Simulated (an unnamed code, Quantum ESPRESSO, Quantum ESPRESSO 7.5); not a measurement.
# honeycomb BP, 1 layer: response to a perpendicular field

How does honeycomb BP, 1 layer respond to a gate-like field without added charge?

Program: Quantum ESPRESSO 7.5. Level of theory: plane-wave DFT, RPBE, GBRV ultrasoft pseudopotentials made under PBE (geometry and cross-check by the unnamed code with PAW datasets; geometry under PBE). Results are calculated unless marked as measured.

## Step 1: Starting point

The cell holds 2 atoms: 1 P and 1 B. Its edges and angles: a = 3.210 Å, b = 3.210 Å, c = 17.000 Å, α = 90.0°, β = 90.0°, γ = 120.0°. It derives from BP. Vacuum lies along c.

This sheet is a model structure: its symmetry is held, and its stability is not tested here.

## Step 2: Relaxation with the unnamed code

A relaxation in the unnamed code fixes the structure of this slab for the runs on it.

Contents of input.yaml:

```yaml
crystal:
  lattice:
    - [3.21, 0.0, 0.0]
    - [-1.605, 2.7799415461, 0.0]
    - [0.0, 0.0, 17.0]
  atoms:
    - { symbol: P, position: [0.6666666667, 0.3333333333, 0.5] }
    - { symbol: B, position: [0.3333333333, 0.6666666667, 0.5] }
kpoints:
  mp_grid: { grid: [12, 12, 1] }
hamiltonian:
  xc: pbe
scf:
  occupations: { method: fermi_dirac, width: 0.05 }
  convergence: { dr2_threshold: 1.0e-08 }
efield:
  axis: 3
  dipole_correction: true
  ramp_position: 0.97
  ramp_width: 0.04
relax:
  f_tol: 0.01
  cell: { fix: [c, alpha, beta] }
output:
  write_potential: true
  write_density: true
  volumetric_format: npy
```

The run is started by

```bash
dft run input.yaml --threads 2 --pin off --max-ram 4096MiB --backend cpu --events-out ev --progress --plain --runs-dir out
```

Numbers of over 12 decimals in the logs are rounded to 6 here.

What it wrote:

```text
Warning: relax.cell: scf.convergence.dr2_threshold = 1e-8 eV is looser than the 2e-10 eV advised for a relaxation that steers and ends on the stress (1e-10 eV for each atom of the cell: 2). What an SCF threshold leaves in a stress goes as its square root, and in the free energy as the threshold itself, and one threshold admits the most on a small cell: [figures from the program's tests cut] Set scf.convergence.dr2_threshold to 2e-10 eV or tighter. The threshold is an SCF's pass mark: one that does not reach it within its budget of iterations ends unconverged, or closes short of it on a stop that the run arms, and scf.convergence.dr2_threshold's page says what that costs each kind of run
Engine: dft, x86_64-unknown-linux-gnu
Pseudopotentials: kind: paw
Pseudopotential: P, paw, valence charge 5, recommended cutoff 420 eV (normal), P.paw
Pseudopotential: B, paw, valence charge 3, recommended cutoff 420 eV (normal), B.paw
Functional definition: PBE
  parameter kappa = 0.804
  parameter beta = 0.066725
  exchange = pbe_x(kappa = kappa, mu = beta*pi^2/3)
  correlation = pbe_c(beta = beta)
Crystal: 2 atoms, lattice volume = 151.701 Å³
Basis set: ecut = 420 eV, 2985 PW (Γ), exchange–correlation on 48×48×240 points (8 copies of the dense FFT grid, shifted against one another)
Bands: 8, of which v1, the nominal top of the filled ones, is band 4 counted from 1 (3 counted from 0)
Symmetry: 6 space group operations
k-points: 19 of 144 (time reversal used)
Non-local potential: P, projectors of the file, l = 0: 2, l = 1: 2, l = 2: 2
Non-local potential: B, projectors of the file, l = 0: 2, l = 1: 2, l = 2: 1
PAW form: soft (Blöchl's): semilocal exchange-correlation on the pseudo side does not see the compensation charge
PAW one-centre angular grid: P, 110 points (default); XC on 64 Gauss nodes
PAW one-centre angular grid: B, 110 points (default); XC on 64 Gauss nodes
Initial density: superposition of atomic densities (neutral atoms: chi_scale 0, normalization atom), corrected by the library's trained network
Initial wavefunctions: pseudopotential atomic-orbital guess
Functional: x = pbe(κ = 0.804, μ = 0.219515), c = pbe(β = 0.066725)
SCF iter   1: F=—  HF=-911.681559 eV  |F-HF|=—  |Δ(HF+E_count)|=         —  Δρ=1.03e-3  dr2=1.75e-3  ethr=1.77e-3  p=-0.000 e·Å  D=-3.25e-4 V/Å  ΔV_dip=0.01 eV  dr2_dipole=8.73e-8  V_vac-E_F(+/−)=4.62/4.61 eV  ⟨swp⟩=6.9  Hψ=1541  notcnv=0
efield: sawtooth ramp at fractional position 0.9700 (set: `efield.ramp_position`, or a place that a band, a saddle search or an elastic batch's reference lends), width 0.0400; the density the first Hamiltonian is built on has a dipole p = -0.000 e·Å; the dipole correction subtracts the counter field D = -3.25e-4 V/Å, which shifts the + side's vacuum level by +0.01 eV against the − side's; the planar-averaged density in the ramp window peaks in size at 4.4e-5 e/Å³
preconditioner: auto → none  [insulator: Δε(μ)=0.860 eV  Ē_g=11.230 eV  σ=0.050 eV  W_gap=1.00  n_scr=8 (ndim 8)  ℏωp=8.5 eV  f_vac=0.715  D(μ)=0.00/eV (n_scr^D=0)  ε∞_Penn≈1.6]
SCF iter   2: F=—  HF=-911.683240 eV  |F-HF|=—  |Δ(HF+E_count)|=   1.68e-3  Δρ=3.83e-4  dr2=2.01e-4  ethr=2.18e-5  p=-0.000 e·Å  D=-9.66e-5 V/Å  ΔV_dip=0.00 eV  dr2_dipole=1.78e-11  V_vac-E_F(+/−)=4.64/4.64 eV  ⟨swp⟩=2.6  Hψ=471  notcnv=0
SCF iter   3: F=—  HF=-911.683565 eV  |F-HF|=—  |Δ(HF+E_count)|=   3.25e-4  Δρ=1.63e-4  dr2=3.08e-5  ethr=2.52e-6  p=-0.000 e·Å  D=-9.59e-5 V/Å  ΔV_dip=0.00 eV  dr2_dipole=2.65e-8  V_vac-E_F(+/−)=4.66/4.65 eV  ⟨swp⟩=2.7  Hψ=276  notcnv=0
SCF iter   4: F=—  HF=-911.683643 eV  |F-HF|=—  |Δ(HF+E_count)|=   7.83e-5  Δρ=2.61e-5  dr2=1.59e-6  ethr=3.84e-7  p=0.000 e·Å  D=1.14e-4 V/Å  ΔV_dip=-0.00 eV  dr2_dipole=8.73e-8  V_vac-E_F(+/−)=4.67/4.67 eV  ⟨swp⟩=2.4  Hψ=280  notcnv=0
SCF iter   5: F=—  HF=-911.683637 eV  |F-HF|=—  |Δ(HF+E_count)|=   6.01e-6  Δρ=1.53e-5  dr2=1.93e-6  ethr=1.99e-8  p=-0.000 e·Å  D=-2.23e-4 V/Å  ΔV_dip=0.00 eV  dr2_dipole=3.37e-7  V_vac-E_F(+/−)=4.67/4.67 eV  ⟨swp⟩=2.4  Hψ=244  notcnv=0
SCF iter   6: F=—  HF=-911.683637 eV  |F-HF|=—  |Δ(HF+E_count)|=   2.00e-7  Δρ=6.17e-6  dr2=1.46e-7  ethr=1.99e-8  p=0.000 e·Å  D=4.79e-5 V/Å  ΔV_dip=-0.00 eV  dr2_dipole=1.53e-8  V_vac-E_F(+/−)=4.67/4.67 eV  ⟨swp⟩=2.1  Hψ=191  notcnv=0
SCF iter   7: F=-911.683637 eV  HF=-911.683637 eV  |F-HF|=4.43e-8  |Δ(HF+E_count)|=   7.44e-8  Δρ=1.07e-6  dr2=1.89e-9  ethr=1.25e-10  p=0.000 e·Å  D=3.69e-6 V/Å  ΔV_dip=-0.00 eV  dr2_dipole=1.08e-10  V_vac-E_F(+/−)=4.67/4.67 eV  ⟨swp⟩=8.6  Hψ=992  notcnv=0
SCF 1 converged in 7 iterations: F = -911.683637 eV  dr2 = 1.89e-9
  greatest PAW one-centre occupation: 0.776 electrons in one spin orbital (limit 2), on the P atom at site 0 (counted from 0), in its partial waves of l = 0
relax step   1: F+E_penalty+E_count = -911.68363694 eV  Δ(F+E_penalty+E_count) = +0.000e0 eV  max|allowed force component| = 6.850e-6 eV/Å  Δτ_max = 0.0000 Å  P = +0.091 GPa  Ω = 151.701 Å³  fix = [c, alpha, beta]  reactions: c -0.000 GPa  (7 SCF iters, accepted)
Crystal: 2 atoms, lattice volume = 151.885 Å³
Initial density: handed on by an earlier stage of this run
Initial wavefunctions: those handed on with the density
iter 1 solved again at ethr=4.38e-7 eV; its pass at ethr=3.10e-3 eV (dr2=3.51e-5 eV) is discarded
SCF iter   1: F=—  HF=-911.683754 eV  |F-HF|=—  |Δ(HF+E_count)|=         —  Δρ=1.25e-4  dr2=3.69e-5  ethr=4.38e-7  p=0.000 e·Å  D=3.69e-6 V/Å  ΔV_dip=-0.00 eV  dr2_dipole=1.16e-10  V_vac-E_F(+/−)=4.67/4.67 eV  ⟨swp⟩=2.2  Hψ=1382  notcnv=0
efield: sawtooth ramp at fractional position 0.9700 (set: `efield.ramp_position`, or a place that a band, a saddle search or an elastic batch's reference lends), width 0.0400; the density the first Hamiltonian is built on has a dipole p = 0.000 e·Å; the dipole correction subtracts the counter field D = 3.69e-6 V/Å, which shifts the + side's vacuum level by -0.00 eV against the − side's; the planar-averaged density in the ramp window peaks in size at 1.5e-7 e/Å³
preconditioner: auto → none  [insulator: Δε(μ)=0.899 eV  Ē_g=11.233 eV  σ=0.050 eV  W_gap=1.00  n_scr=8 (ndim 8)  ℏωp=8.5 eV  f_vac=0.719  D(μ)=0.00/eV (n_scr^D=0)  ε∞_Penn≈1.6]
SCF iter   2: F=—  HF=-911.683740 eV  |F-HF|=—  |Δ(HF+E_count)|=   1.40e-5  Δρ=3.60e-5  dr2=2.39e-6  ethr=4.38e-7  p=-0.000 e·Å  D=-4.62e-6 V/Å  ΔV_dip=0.00 eV  dr2_dipole=1.33e-10  V_vac-E_F(+/−)=4.67/4.67 eV  ⟨swp⟩=2.1  Hψ=213  notcnv=0
[...]
Crystal: 2 atoms, lattice volume = 152.078 Å³
iter 1 solved again at ethr=4.87e-7 eV; its pass at ethr=3.10e-3 eV (dr2=3.90e-5 eV) is discarded
SCF iter   1: F=—  HF=-911.683773 eV  |F-HF|=—  |Δ(HF+E_count)|=         —  Δρ=1.32e-4  dr2=4.12e-5  ethr=4.87e-7  p=0.000 e·Å  D=1.13e-6 V/Å  ΔV_dip=-0.00 eV  dr2_dipole=7.45e-12  V_vac-E_F(+/−)=4.67/4.67 eV  ⟨swp⟩=2.3  Hψ=1399  notcnv=0
efield: sawtooth ramp at fractional position 0.9700 (set: `efield.ramp_position`, or a place that a band, a saddle search or an elastic batch's reference lends), width 0.0400; the density the first Hamiltonian is built on has a dipole p = 0.000 e·Å; the dipole correction subtracts the counter field D = 1.13e-6 V/Å, which shifts the + side's vacuum level by -0.00 eV against the − side's; the planar-averaged density in the ramp window peaks in size at 1.4e-7 e/Å³
preconditioner: auto → none  [insulator: Δε(μ)=0.901 eV  Ē_g=11.227 eV  σ=0.050 eV  W_gap=1.00  n_scr=8 (ndim 8)  ℏωp=8.5 eV  f_vac=0.719  D(μ)=0.00/eV (n_scr^D=0)  ε∞_Penn≈1.6]
SCF iter   2: F=—  HF=-911.683760 eV  |F-HF|=—  |Δ(HF+E_count)|=   1.29e-5  Δρ=3.80e-5  dr2=2.69e-6  ethr=4.87e-7  p=-0.000 e·Å  D=-9.74e-7 V/Å  ΔV_dip=0.00 eV  dr2_dipole=6.86e-12  V_vac-E_F(+/−)=4.67/4.67 eV  ⟨swp⟩=2.1  Hψ=213  notcnv=0
SCF iter   3: F=—  HF=-911.683750 eV  |F-HF|=—  |Δ(HF+E_count)|=   1.02e-5  Δρ=1.16e-5  dr2=1.70e-7  ethr=3.36e-8  p=0.000 e·Å  D=8.51e-7 V/Å  ΔV_dip=-0.00 eV  dr2_dipole=4.28e-12  V_vac-E_F(+/−)=4.67/4.67 eV  ⟨swp⟩=2.2  Hψ=224  notcnv=0
SCF iter   4: F=—  HF=-911.683750 eV  |F-HF|=—  |Δ(HF+E_count)|=   2.39e-8  Δρ=4.11e-6  dr2=1.71e-8  ethr=2.13e-9  p=-0.000 e·Å  D=-1.23e-6 V/Å  ΔV_dip=0.00 eV  dr2_dipole=1.06e-11  V_vac-E_F(+/−)=4.68/4.68 eV  ⟨swp⟩=2.7  Hψ=229  notcnv=0
SCF iter   5: F=-911.683750 eV  HF=-911.683750 eV  |F-HF|=1.42e-9  |Δ(HF+E_count)|=   1.37e-9  Δρ=7.32e-7  dr2=1.76e-9  ethr=1.25e-10  p=0.000 e·Å  D=5.72e-6 V/Å  ΔV_dip=-0.00 eV  dr2_dipole=2.22e-10  V_vac-E_F(+/−)=4.68/4.68 eV  ⟨swp⟩=9.2  Hψ=810  notcnv=0
SCF 3 converged in 5 iterations: F = -911.683750 eV  dr2 = 1.76e-9
relax step   3: F+E_penalty+E_count = -911.68374984 eV  Δ(F+E_penalty+E_count) = -1.796e-5 eV  max|allowed force component| = 9.188e-6 eV/Å  Δτ_max = 0.0000 Å  P = +0.000 GPa  Ω = 152.078 Å³  energy of the carried Pulay correction = -4.807e-5 eV  fix = [c, alpha, beta]  reactions: c -0.000 GPa  (5 SCF iters, accepted)
Initial wavefunctions: pseudopotential atomic-orbital guess (no wavefunctions were taken with the density)
iter 1 solved again at ethr=1.44e-6 eV; its pass at ethr=3.10e-3 eV (dr2=1.15e-4 eV) is discarded
SCF iter   1: F=—  HF=-911.683807 eV  |F-HF|=—  |Δ(HF+E_count)|=         —  Δρ=2.64e-6  dr2=2.78e-9  ethr=1.44e-6  p=0.000 e·Å  D=5.72e-6 V/Å  ΔV_dip=-0.00 eV  dr2_dipole=2.24e-10  V_vac-E_F(+/−)=4.68/4.68 eV  ⟨swp⟩=3.6  Hψ=2071  notcnv=0
efield: sawtooth ramp at fractional position 0.9700 (set: `efield.ramp_position`, or a place that a band, a saddle search or an elastic batch's reference lends), width 0.0400; the density the first Hamiltonian is built on has a dipole p = 0.000 e·Å; the dipole correction subtracts the counter field D = 5.72e-6 V/Å, which shifts the + side's vacuum level by -0.00 eV against the − side's; the planar-averaged density in the ramp window peaks in size at 1.4e-7 e/Å³
eigensolver tolerance schedule: the retry pair's looser diagonalisation over-reported the residual by 41365.52 of it (diagonalisation noise at an unbounded share of the residual, at the tolerance the schedule requests for it); recorded, not acted on — ethr = c·dr2/N_el stays at c = 1.0e-1
preconditioner: auto → none  [insulator: Δε(μ)=0.897 eV  Ē_g=11.230 eV  σ=0.050 eV  W_gap=1.00  n_scr=8 (ndim 8)  ℏωp=8.5 eV  f_vac=0.719  D(μ)=0.00/eV (n_scr^D=0)  ε∞_Penn≈1.6]
SCF iter   2: F=—  HF=-911.683798 eV  |F-HF|=—  |Δ(HF+E_count)|=   8.70e-6  Δρ=1.52e-6  dr2=2.03e-9  ethr=3.47e-11  p=-0.000 e·Å  D=-5.83e-6 V/Å  ΔV_dip=0.00 eV  dr2_dipole=2.19e-10  V_vac-E_F(+/−)=4.68/4.68 eV  ⟨swp⟩=14.2  Hψ=1345  notcnv=0
SCF iter   3: F=-911.683798 eV  HF=-911.683798 eV  |F-HF|=9.62e-10  |Δ(HF+E_count)|=  3.72e-10  Δρ=1.10e-6  dr2=3.94e-10  ethr=2.54e-11  p=0.000 e·Å  D=1.14e-6 V/Å  ΔV_dip=-0.00 eV  dr2_dipole=1.04e-11  V_vac-E_F(+/−)=4.68/4.68 eV  ⟨swp⟩=6.7  Hψ=812  notcnv=0
SCF 4 converged in 3 iterations: F = -911.683798 eV  dr2 = 3.94e-10
relax step   4: F+E_penalty+E_count = -911.68379846 eV  Δ(F+E_penalty+E_count) = -4.862e-5 eV  max|allowed force component| = 2.428e-6 eV/Å  Δτ_max = 0.0000 Å  P = +0.001 GPa  Ω = 152.078 Å³  fix = [c, alpha, beta]  reactions: c -0.000 GPa  stress off target by 9.80e-4 GPa on what of the cell is left free  SCF on the basis re-selected at this cell (its energy is not comparable with the rows above)  (3 SCF iters)
basis re-selected at this cell: Δ(F+E_penalty+E_count) = -4.862e-5 eV, ΔP = +0.000 GPa vs the last step (what re-selecting the basis moved, of the pressure what is left beyond the Pulay correction that the steps carried, after the strain that the cell walked since its last selection, with what the two solves' SCF thresholds leave and, on support functions, any second-order correction that the steps lacked; it is no m [...]
SCF converged after 3 iterations
Free energy (F): -911.683798 eV
Harris-Foulkes:  -911.683798 eV  (|F-HF|=9.62e-10)
Internal energy: -911.683795 eV  (E = F + TS)
E sigma→0 (E₀):  -911.683797 eV
Entropy (-TS):   -0.000004 eV (-0.002 meV/atom)
Fermi energy:    -2.503500 eV
Dipole field:    D = -0.000004 V/Å  (p = -0.000003 e·Å, saw-weighted, corrected)
Work function:   Φ+ = 4.6752 eV   Φ− = 4.6751 eV
Levels:          The Fermi level and band energies are counted from a zero that moves with the ramp; work functions are not
--- Per-component energies (eV) ---
  E_band       = -71.729240
  E_kinetic    = 118.413040
  E_local      = -1526.885022  (includes V_loc(G=0)·N_el)
  E_nonlocal   = 45.928895
  E_hartree    = 699.510133
  E_xc         = -92.986482
  E_vxc        = -97.888722  (∫ρ·V_xc dr)
  E_paw        = -648.085863  (= ΣΔE_a)
  E_vpaw       = -10.317840  (= ΣTr[D̂ρ^β])
  E_aug_tail   = 0.000000  (compensation charges beyond the density's cutoff)
  E_efield     = 0.000000  (sawtooth field / dipole correction)
  E_vefield    = 0.000005  (∫n·V_field dr)
  E_ewald      = 492.421504
  E_smearing   = -0.000004  (= −TS)
  E_closure    = 0.000000  (closes the sum)
  Σ components = -911.683798   (vs F -911.683798, Δ=0.00e0)
--- Forces (eV/Å), atoms counted from 1 ---
  atom   1  P     -0.00000000     0.00000000     0.00000184
  atom   2  B     -0.00000000     0.00000000     0.00000670
  max |Σ_I F_I| component: 8.54e-6 eV/Å
--- Stress (GPa, compression-positive) ---
        0.000980      -0.000000       0.000000
       -0.000000       0.000980      -0.000000
        0.000000      -0.000000      -0.000152
  P = ⅓ Tr σ = 0.0006 GPa (0.006 kbar)
--- Band table (eV; the first three rows and the last of 19) ---
  k-point 0: bands = ["-16.6293", "-7.0868", "-4.6137", "-4.6137", "0.8078", "1.6956", "1.6956", "1.9898"]
  k-point 1: bands = ["-16.5239", "-6.9724", "-5.1499", "-4.8173", "0.9247", "1.5085", "2.1212", "2.1233"]
  k-point 2: bands = ["-16.2109", "-6.6320", "-6.4113", "-5.2881", "0.9931", "1.4082", "2.5123", "2.9485"]
  k-point 18: bands = ["-13.2083", "-10.8615", "-9.2103", "-2.9520", "-2.0550", "3.4300", "4.3185", "5.4914"]
--- Relaxed structure (3 steps of the walk, 3 accepted, 1 SCFs on fresh bases) ---
  F+E_penalty+E_count = -911.68379846 eV   max|allowed force component| = 2.428e-6 eV/Å   (the final SCF, on the basis selected at the relaxed cell)
  cell:  # Å, volume = 152.0783 Å³
    - [3.213985, 1.4749009745317269e-19, 0]
    - [-1.606993, 2.783393, 0]
    - [0, 0, 17.0]
  atoms:
    - { symbol: P, position: [0.666667, 0.333333, 0.500000] }
    - { symbol: B, position: [0.333333, 0.666667, 0.500000] }
```

It took 8.4 s on 2 threads of AMD EPYC 7R43, shared host; peak memory 0.43 GiB.

Step by step:

| step | energy less that of the first step (eV) | largest force component (eV/Å) | pressure (GPa) | volume (Å³) |
| --- | --- | --- | --- | --- |
| 1 | 0.0000 | 0.0000 | 0.09 | 151.70 |
| 2 | -0.0001 | 0.0000 | 0.05 | 151.88 |
| 3 | -0.0001 | 0.0000 | 0.00 | 152.08 |
| 4* | -0.0002 | 0.0000 | 0.00 | 152.08 |

Relaxation steps marked * repeat the geometry before them on a plane-wave basis chosen anew for their cell, so energy and pressure can jump there.

Forces are held to the 6 operations that the run works with; a distortion that breaks them can't arise in this run.

| cell as run | before | after | change |
| --- | --- | --- | --- |
| a (Å) | 3.210 | 3.214 | +0.1 % |
| b (Å) | 3.210 | 3.214 | +0.1 % |

Final coordinates:

```
P B
1.0
     3.21399    0.00000    0.00000
    -1.60699    2.78339    0.00000
     0.00000    0.00000   17.00000
P B
1 1
Direct
  0.66667 0.33333 0.50000
  0.33333 0.66667 0.50000
```

Numbers from this step:

* free energy: -911.6838 eV
* Fermi energy: -2.503 eV
* gap by band count: 0.8971 eV
* symmetry operations: 6
* dipole along the normal: -3.21e-6 e·Å
* vacuum level at the upper face over a Fermi level inside the gap: 4.675 eV
* vacuum level at the lower face over a Fermi level inside the gap: 4.675 eV

[end of part 1 of 6]

[Logs are printed without paths, hosts, clocks, repeated set-up lines and the standing remarks that a program may print on its own settings, such as how far it seeks lower states.]

[Hosts, paths, dates, database ids (printed as entryN), source tags and the programs' standing remarks are cut or masked in the printed files.]

[Maps of the electrostatic potential energy from the unnamed code leave out the sawtooth potential of an applied field or a dipole correction, so their vacuum need not be flat; planar profiles and work functions include it.]
